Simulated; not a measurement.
In doubt: masses and optical values from hybrid runs of this build are listed as unsure, which bears on the screening that GW takes from such a start.

Rows from a G0W0 calculation on ZnCdTeSe (zincblende [001] superlattice) (Pmm2) (G0W0 on HSE06, plane waves, PAW; 4×4×2 mesh, 299 empty bands, screening to 72 eV), in eV. Spin-orbit coupling is left out.

The structure was built from a prototype and need not be the compound's stable phase.

| row | Σx | Σc | Vxc | Z |
| --- | --- | --- | --- | --- |
| A | -18.60 | 1.61 | -16.91 | 0.80 |
| B | -19.08 | 1.69 | -17.31 | 0.80 |
| C | -9.00 | -3.41 | -12.69 | 0.82 |
| D | -6.57 | -3.41 | -10.03 | 0.82 |

Which rows are filled states and which are empty ones, and how can one tell?

Filled: A and B. Empty: C and D. The sign of Σc tells: for a filled state bare exchange, which holds its interaction with itself, lies below Vxc (Σx − Vxc is -1.7 eV or lower here) and screening gives part back as a positive Σc. For an empty state Σx lies above Vxc (+3.5 eV or more) and the Coulomb hole leaves Σc negative.

Measured cost: 2 min on 1 × NVIDIA H100 80GB HBM3 (shared by up to 6 runs) with 3 threads of AMD EPYC 7R13 (Zen 3), shared host (G0W0, HSE06, ZnCdTeSe, 8 atoms, k-mesh 4×4×2, cutoff 420 eV, 299 empty bands, screening cutoff 72 eV, contour deformation).

[Runs of the session that timed out or met a known fault of the program may be left out.]

[Cells called generated may have been cut or substituted from an entry of the Crystallography Open Database or the Materials Project.]

[Hosts, paths, dates, database ids (printed as entryN), source tags and the programs' standing remarks are cut or masked in the printed files.]
